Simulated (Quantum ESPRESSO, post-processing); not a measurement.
# 2H-WTe2, 1 layer, stepped through biaxial strain, part 6 of 6

Aim: how the results for 2H-WTe2, 1 layer change with biaxial strain.

Quantum ESPRESSO 7.5; plane-wave DFT, PBE, GBRV ultrasoft pseudopotentials.

So far. Step 7 (Relaxation with pw.x, -3 %): The relaxation lowers the energy by 10 meV an atom. Step 9 (Relaxing the ions, 3 %): The relaxation lowers the energy by 8 meV an atom.

## (11) Relaxing the ions, 4 %

Contents of m8.relax.in:

```
&control
  prefix = 'm8.relax'
  outdir = './out'
  pseudo_dir = './pseudo'
  nstep = 40
  forc_conv_thr = 0.0003
  calculation = 'relax'
  tstress = .true.
/
&system
  ibrav = 0
  nat = 3
  ntyp = 2
  ecutwfc = 50
  ecutrho = 250
  occupations = 'smearing'
  smearing = 'fd'
  degauss = 0.002
/
&electrons
  conv_thr = 1e-09
  mixing_beta = 0.4
  electron_maxstep = 120
  mixing_mode = 'plain'
/
&ions
/
ATOMIC_SPECIES
  Te  127.6000  te_pbe_v1.uspp.F.UPF
  W   183.8400  w_pbe_v1.2.uspp.F.UPF
CELL_PARAMETERS angstrom
  3.70994728000000 0.00000000000000 0.00000000000000
  -1.85497364000000 3.21290859136000 0.00000000000000
  0.00000000000000 0.00000000000000 18.98363184400000
ATOMIC_POSITIONS crystal
  Te  0.333333333300 0.666666666700 0.404200749900
  W   0.000000000000 0.000000000000 0.500000000000
  Te  0.333333333300 0.666666666700 0.595799250100
K_POINTS automatic
  12 12 1 0 0 0
```

Run with:

```console
$ OMP_NUM_THREADS=1 mpirun -n 4 pw.x -nk 4 -in m8.relax.in > m8.relax.out
```

Log:

```text
[banner, memory and clock lines left out]
Program PWSCF v.7.5 starts
[...]
Message from routine setup:
[...]
number of electrons       =        26.00
     number of Kohn-Sham states=           17
     kinetic-energy cutoff     =      50.0000  Ry
     charge density cutoff     =     250.0000  Ry
[...]
number of k points=    19  Fermi-Dirac smearing, width (Ry)=  0.0020
[...]
Dense  grid:   102055 G-vectors     FFT dimensions: (  36,  36, 192)
[...]
negative rho (up, down):  6.071E-02 0.000E+00
     Starting wfcs are   21 randomized atomic wfcs
[...]
negative rho (up, down):  6.211E-02 0.000E+00
[...]
estimated scf accuracy    <       0.08845452 Ry
[...]
negative rho (up, down):  6.240E-02 0.000E+00
[...]
estimated scf accuracy    <       0.10392905 Ry
[...]
negative rho (up, down):  6.396E-02 0.000E+00
[...]
estimated scf accuracy    <       0.01430830 Ry
[...]
negative rho (up, down):  6.493E-02 0.000E+00
[...]
estimated scf accuracy    <       0.00086047 Ry
[...]
negative rho (up, down):  6.497E-02 0.000E+00
[...]
estimated scf accuracy    <       0.00026687 Ry
[...]
negative rho (up, down):  6.496E-02 0.000E+00
[...]
estimated scf accuracy    <       0.00009117 Ry
[...]
negative rho (up, down):  6.489E-02 0.000E+00
[...]
estimated scf accuracy    <       0.00000635 Ry
[...]
negative rho (up, down):  6.484E-02 0.000E+00
[...]
estimated scf accuracy    <       0.00000090 Ry
[...]
negative rho (up, down):  6.477E-02 0.000E+00
[...]
estimated scf accuracy    <       0.00000007 Ry
[...]
negative rho (up, down):  6.476E-02 0.000E+00
[...]
estimated scf accuracy    <       0.00000005 Ry
[...]
negative rho (up, down):  6.475E-02 0.000E+00
[...]
estimated scf accuracy    <          4.6E-09 Ry
[...]
negative rho (up, down):  6.475E-02 0.000E+00
[...]
the Fermi energy is     0.6934 ev
!    total energy              =    -212.13687408 Ry
     estimated scf accuracy    <          3.0E-11 Ry
     smearing contrib. (-TS)   =      -0.00000000 Ry
     internal energy E=F+TS    =    -212.13687408 Ry
[...]
one-electron contribution =    -721.98485047 Ry
     hartree contribution      =     361.20150313 Ry
     xc contribution           =     -69.95521196 Ry
     ewald contribution        =     218.60168522 Ry
     convergence has been achieved in  12 iterations
     negative rho (up, down):  6.475E-02 0.000E+00
[...]
Total force =     0.038834     Total SCF correction =     0.000003
[...]
negative rho (up, down):  6.475E-02 0.000E+00
[...]
negative rho (up, down):  6.474E-02 0.000E+00
[...]
negative rho (up, down):  6.476E-02 0.000E+00
[...]
estimated scf accuracy    <       0.00009705 Ry
[...]
negative rho (up, down):  6.474E-02 0.000E+00
[...]
estimated scf accuracy    <       0.00018908 Ry
[...]
negative rho (up, down):  6.474E-02 0.000E+00
[...]
estimated scf accuracy    <       0.00000807 Ry
[...]
negative rho (up, down):  6.474E-02 0.000E+00
[...]
estimated scf accuracy    <       0.00000119 Ry
[...]
negative rho (up, down):  6.474E-02 0.000E+00
[...]
estimated scf accuracy    <       0.00000009 Ry
[...]
negative rho (up, down):  6.474E-02 0.000E+00
[...]
estimated scf accuracy    <       0.00000008 Ry
[...]
negative rho (up, down):  6.474E-02 0.000E+00
[...]
estimated scf accuracy    <          2.5E-09 Ry
[...]
negative rho (up, down):  6.474E-02 0.000E+00
[...]
the Fermi energy is     0.6622 ev
!    total energy              =    -212.13819121 Ry
     estimated scf accuracy    <          5.4E-10 Ry
     smearing contrib. (-TS)   =      -0.00000000 Ry
     internal energy E=F+TS    =    -212.13819120 Ry
[...]
one-electron contribution =    -724.65743604 Ry
     hartree contribution      =     362.53041353 Ry
     xc contribution           =     -69.97426560 Ry
     ewald contribution        =     219.96309690 Ry
     convergence has been achieved in   8 iterations
     negative rho (up, down):  6.474E-02 0.000E+00
[...]
Total force =     0.028922     Total SCF correction =     0.000056
[...]
negative rho (up, down):  6.474E-02 0.000E+00
[...]
negative rho (up, down):  6.473E-02 0.000E+00
[...]
negative rho (up, down):  6.474E-02 0.000E+00
[...]
estimated scf accuracy    <       0.00011635 Ry
[...]
negative rho (up, down):  6.473E-02 0.000E+00
[...]
estimated scf accuracy    <       0.00020854 Ry
[...]
negative rho (up, down):  6.473E-02 0.000E+00
[...]
estimated scf accuracy    <       0.00000977 Ry
[...]
negative rho (up, down):  6.472E-02 0.000E+00
[...]
estimated scf accuracy    <       0.00000147 Ry
[...]
negative rho (up, down):  6.473E-02 0.000E+00
[...]
estimated scf accuracy    <       0.00000011 Ry
[...]
negative rho (up, down):  6.473E-02 0.000E+00
[...]
estimated scf accuracy    <       0.00000008 Ry
[...]
negative rho (up, down):  6.473E-02 0.000E+00
[...]
estimated scf accuracy    <          4.2E-09 Ry
[...]
negative rho (up, down):  6.473E-02 0.000E+00
[...]
estimated scf accuracy    <          1.7E-09 Ry
[...]
negative rho (up, down):  6.473E-02 0.000E+00
[...]
the Fermi energy is     0.6259 ev
!    total energy              =    -212.13918555 Ry
     estimated scf accuracy    <          4.2E-11 Ry
     smearing contrib. (-TS)   =      -0.00000000 Ry
     internal energy E=F+TS    =    -212.13918555 Ry
[...]
one-electron contribution =    -727.59825546 Ry
     hartree contribution      =     363.99249437 Ry
     xc contribution           =     -69.99556577 Ry
     ewald contribution        =     221.46214131 Ry
     convergence has been achieved in   9 iterations
     negative rho (up, down):  6.473E-02 0.000E+00
[...]
Total force =     0.017539     Total SCF correction =     0.000015
[...]
negative rho (up, down):  6.473E-02 0.000E+00
[...]
negative rho (up, down):  6.472E-02 0.000E+00
[...]
negative rho (up, down):  6.473E-02 0.000E+00
[...]
estimated scf accuracy    <       0.00026307 Ry
[...]
negative rho (up, down):  6.471E-02 0.000E+00
[...]
estimated scf accuracy    <       0.00046165 Ry
[...]
negative rho (up, down):  6.470E-02 0.000E+00
[...]
estimated scf accuracy    <       0.00001920 Ry
[...]
negative rho (up, down):  6.470E-02 0.000E+00
[...]
estimated scf accuracy    <       0.00000324 Ry
[...]
negative rho (up, down):  6.471E-02 0.000E+00
[...]
estimated scf accuracy    <       0.00000018 Ry
[...]
negative rho (up, down):  6.471E-02 0.000E+00
[...]
estimated scf accuracy    <       0.00000018 Ry
[...]
negative rho (up, down):  6.471E-02 0.000E+00
[...]
estimated scf accuracy    <          2.2E-09 Ry
[...]
negative rho (up, down):  6.471E-02 0.000E+00
[...]
estimated scf accuracy    <          1.2E-09 Ry
[...]
negative rho (up, down):  6.471E-02 0.000E+00
[...]
estimated scf accuracy    <          1.3E-10 Ry
[...]
negative rho (up, down):  6.471E-02 0.000E+00
[...]
the Fermi energy is     0.5681 ev
!    total energy              =    -212.13973775 Ry
     estimated scf accuracy    <          9.5E-11 Ry
     smearing contrib. (-TS)   =      -0.00000000 Ry
     internal energy E=F+TS    =    -212.13973775 Ry
[...]
one-electron contribution =    -732.00966433 Ry
     hartree contribution      =     366.18461986 Ry
     xc contribution           =     -70.02816816 Ry
     ewald contribution        =     223.71347489 Ry
     convergence has been achieved in  10 iterations
     negative rho (up, down):  6.471E-02 0.000E+00
[...]
Total force =     0.000506     Total SCF correction =     0.000024
[...]
negative rho (up, down):  6.471E-02 0.000E+00
[...]
negative rho (up, down):  6.471E-02 0.000E+00
[...]
negative rho (up, down):  6.471E-02 0.000E+00
[...]
estimated scf accuracy    <       0.00000023 Ry
[...]
negative rho (up, down):  6.471E-02 0.000E+00
[...]
estimated scf accuracy    <       0.00000043 Ry
[...]
negative rho (up, down):  6.471E-02 0.000E+00
[...]
estimated scf accuracy    <       0.00000001 Ry
[...]
negative rho (up, down):  6.471E-02 0.000E+00
[...]
estimated scf accuracy    <          2.4E-09 Ry
[...]
negative rho (up, down):  6.471E-02 0.000E+00
[...]
estimated scf accuracy    <          1.0E-10 Ry
[...]
negative rho (up, down):  6.471E-02 0.000E+00
[...]
estimated scf accuracy    <          6.9E-11 Ry
[...]
negative rho (up, down):  6.471E-02 0.000E+00
[...]
the Fermi energy is     0.5698 ev
!    total energy              =    -212.13973819 Ry
     estimated scf accuracy    <          5.6E-13 Ry
     smearing contrib. (-TS)   =      -0.00000000 Ry
     internal energy E=F+TS    =    -212.13973818 Ry
[...]
one-electron contribution =    -731.88567669 Ry
     hartree contribution      =     366.12293191 Ry
     xc contribution           =     -70.02723755 Ry
     ewald contribution        =     223.65024416 Ry
     convergence has been achieved in   7 iterations
     negative rho (up, down):  6.471E-02 0.000E+00
[...]
Total force =     0.000015     Total SCF correction =     0.000001
[...]
negative rho (up, down):  6.471E-02 0.000E+00
[...]
```

Run time: 81 s. Hardware: 4 MPI ranks of Arm Neoverse V2, shared host; peak memory 1.1 GiB.

Relaxation path:

```csv
step,energy less that of the first step (eV),largest force (eV/Å)
1,0.0000,0.7060
2,-0.0179,0.5258
3,-0.0314,0.3189
4,-0.0390,0.0092
5,-0.0390,0.0003
```

The atoms that moved most (Å):

```
atom     dx     dy      dz  length
 Te1  0.000  0.000   0.054   0.054
 Te3  0.000  0.000  -0.054   0.054
```

Final coordinates:

```cif
data_structure
_symmetry_space_group_name_H-M 'P 1'
_symmetry_Int_Tables_number 1
_cell_length_a 3.7099
_cell_length_b 3.7099
_cell_length_c 18.9836
_cell_angle_alpha 90.000
_cell_angle_beta 90.000
_cell_angle_gamma 120.000
_cell_volume 226.28
loop_
_atom_site_label
_atom_site_type_symbol
_atom_site_fract_x
_atom_site_fract_y
_atom_site_fract_z
_atom_site_occupancy
Te1 Te 0.33333 0.66667 0.40704 1
W2 W 0.00000 0.00000 0.50000 1
Te3 Te 0.33333 0.66667 0.59296 1
```

The relaxation lowers the energy by 13 meV an atom.

This step gave:

```
free energy  : -2886.3082 eV
Fermi energy : 0.5698 eV
```

## (12) Self-consistent run, 4 %

Contents of m8.scf.in:

```
&control
  prefix = 'm8.scf'
  outdir = './out'
  pseudo_dir = './pseudo'
  calculation = 'scf'
  tprnfor = .true.
/
&system
  ibrav = 0
  nat = 3
  ntyp = 2
  ecutwfc = 40
  ecutrho = 200
  occupations = 'smearing'
  smearing = 'fd'
  degauss = 0.002
  nbnd = 17
/
&electrons
  conv_thr = 1e-09
  mixing_beta = 0.4
  electron_maxstep = 120
  mixing_mode = 'plain'
/
ATOMIC_SPECIES
  Te  127.6000  te_pbe_v1.uspp.F.UPF
  W   183.8400  w_pbe_v1.2.uspp.F.UPF
CELL_PARAMETERS angstrom
  3.70994728000000 0.00000000000000 0.00000000000000
  -1.85497364000000 3.21290859136000 0.00000000000000
  0.00000000000000 0.00000000000000 18.98363184400000
ATOMIC_POSITIONS crystal
  Te  0.333333333300 0.666666666700 0.407035789100
  W   0.000000000000 0.000000000000 0.500000000000
  Te  0.333333333300 0.666666666700 0.592964210900
K_POINTS automatic
  12 12 1 0 0 0
```

Run with:

```console
$ OMP_NUM_THREADS=1 mpirun -n 4 pw.x -nk 4 -in m8.scf.in > m8.scf.out
```

Log:

```text
[banner, memory and clock lines left out]
Program PWSCF v.7.5 starts
[...]
Message from routine setup:
[...]
number of electrons       =        26.00
     number of Kohn-Sham states=           17
     kinetic-energy cutoff     =      40.0000  Ry
     charge density cutoff     =     200.0000  Ry
[...]
number of k points=    19  Fermi-Dirac smearing, width (Ry)=  0.0020
[...]
Dense  grid:    72965 G-vectors     FFT dimensions: (  32,  32, 162)
[...]
negative rho (up, down):  6.610E-02 0.000E+00
     Starting wfcs are   21 randomized atomic wfcs
[...]
negative rho (up, down):  6.731E-02 0.000E+00
[...]
estimated scf accuracy    <       0.08498031 Ry
[...]
negative rho (up, down):  6.752E-02 0.000E+00
[...]
estimated scf accuracy    <       0.08885848 Ry
[...]
negative rho (up, down):  6.861E-02 0.000E+00
[...]
estimated scf accuracy    <       0.01204578 Ry
[...]
negative rho (up, down):  6.925E-02 0.000E+00
[...]
estimated scf accuracy    <       0.00076062 Ry
[...]
negative rho (up, down):  6.930E-02 0.000E+00
[...]
estimated scf accuracy    <       0.00022014 Ry
[...]
negative rho (up, down):  6.929E-02 0.000E+00
[...]
estimated scf accuracy    <       0.00007146 Ry
[...]
negative rho (up, down):  6.924E-02 0.000E+00
[...]
estimated scf accuracy    <       0.00000480 Ry
[...]
negative rho (up, down):  6.919E-02 0.000E+00
[...]
estimated scf accuracy    <       0.00000082 Ry
[...]
negative rho (up, down):  6.913E-02 0.000E+00
[...]
estimated scf accuracy    <       0.00000003 Ry
[...]
negative rho (up, down):  6.913E-02 0.000E+00
[...]
estimated scf accuracy    <       0.00000002 Ry
[...]
negative rho (up, down):  6.912E-02 0.000E+00
[...]
estimated scf accuracy    <          3.1E-09 Ry
[...]
negative rho (up, down):  6.912E-02 0.000E+00
[...]
the Fermi energy is     0.5693 ev
!    total energy              =    -212.13451903 Ry
     estimated scf accuracy    <          4.5E-11 Ry
     smearing contrib. (-TS)   =      -0.00000000 Ry
     internal energy E=F+TS    =    -212.13451903 Ry
[...]
one-electron contribution =    -731.86870015 Ry
     hartree contribution      =     366.11188010 Ry
     xc contribution           =     -70.02794322 Ry
     ewald contribution        =     223.65024424 Ry
     convergence has been achieved in  12 iterations
     negative rho (up, down):  6.912E-02 0.000E+00
[...]
Total force =     0.000100     Total SCF correction =     0.000010
[...]
```

It took 15 s on 4 MPI ranks; peak memory 0.86 GiB.

Numbers from this step:

* free energy: -2886.2372 eV
* Fermi energy: 0.5693 eV
* valence top, on the run's zero: 0.2140 eV
* conduction bottom, on the run's zero: 0.9240 eV
* gap by band count: 0.7100 eV

## (13) The series side by side

The series in one table, energies over the lowest:

| biaxial strain | energy (eV) | gap along the path (eV) | upper vacuum level over the valence top of the mesh (eV) | lower vacuum level over that top (eV) |
| --- | --- | --- | --- | --- |
| -4 % | 0.1298 | 1.092 | 4.5 | 4.5 |
| -3 % | 0.0726 | 1.133 | 4.528 | 4.529 |
| -2 % | 0.0325 | 1.174 | 4.561 | 4.561 |
| -1 % | 0.0087 | 1.155 | 4.598 | 4.598 |
| 0 % | 0.0000 | 1.043 | 4.638 | 4.638 |
| 1 % | 0.0056 | 0.9437 | 4.682 | 4.682 |
| 2 % | 0.0247 | 0.8551 | 4.729 | 4.729 |
| 3 % | 0.0566 | 0.7773 | 4.78 | 4.78 |
| 4 % | 0.1006 | 0.71 | 4.832 | 4.832 |

## (14) By hand

A parabola through the energies within ±2 % has E = 71.52 eV × ε² -0.189 eV × ε; for the curvature, over A = 11.020 Å² this is 71.52 × 1/11.020 × 16.02 = 104 N/m.

## (15) Results

* C11 + C12: 104 N/m
* gap along the path, at -4 % and at 4 %: 1.09, 0.71 eV
* upper vacuum level over the valence top of the mesh, at -4 % and at 4 %: 4.50, 4.83 eV
* lower vacuum level over that top, at -4 % and at 4 %: 4.50, 4.83 eV

What this shows: The series holds 9 members; C11 + C12: 104 N/m (PBE, GBRV ultrasoft). The energy is lowest near zero strain. From -4 % to 4 % the gap along the path goes from 1.09 to 0.71 eV by way of 1.17 at -2 %. From -4 % to 4 % the upper vacuum level over the valence top of the mesh rises from 4.50 to 4.83 eV. From -4 % to 4 % the lower vacuum level over that top rises from 4.50 to 4.83 eV. Semilocal gaps are too small; the 1×1 cell can't ripple over many cells under compression as a free sheet would. No spin-orbit coupling.

[Logs are printed without paths, hosts, clocks, repeated set-up lines and the standing remarks that a program may print on its own settings, such as how far it seeks lower states.]

[Hosts, paths, dates, database ids (printed as entryN), source tags and the programs' standing remarks are cut or masked in the printed files.]

[Maps of the electrostatic potential energy from the unnamed code leave out the sawtooth potential of an applied field or a dipole correction, so their vacuum need not be flat; planar profiles and work functions include it.]
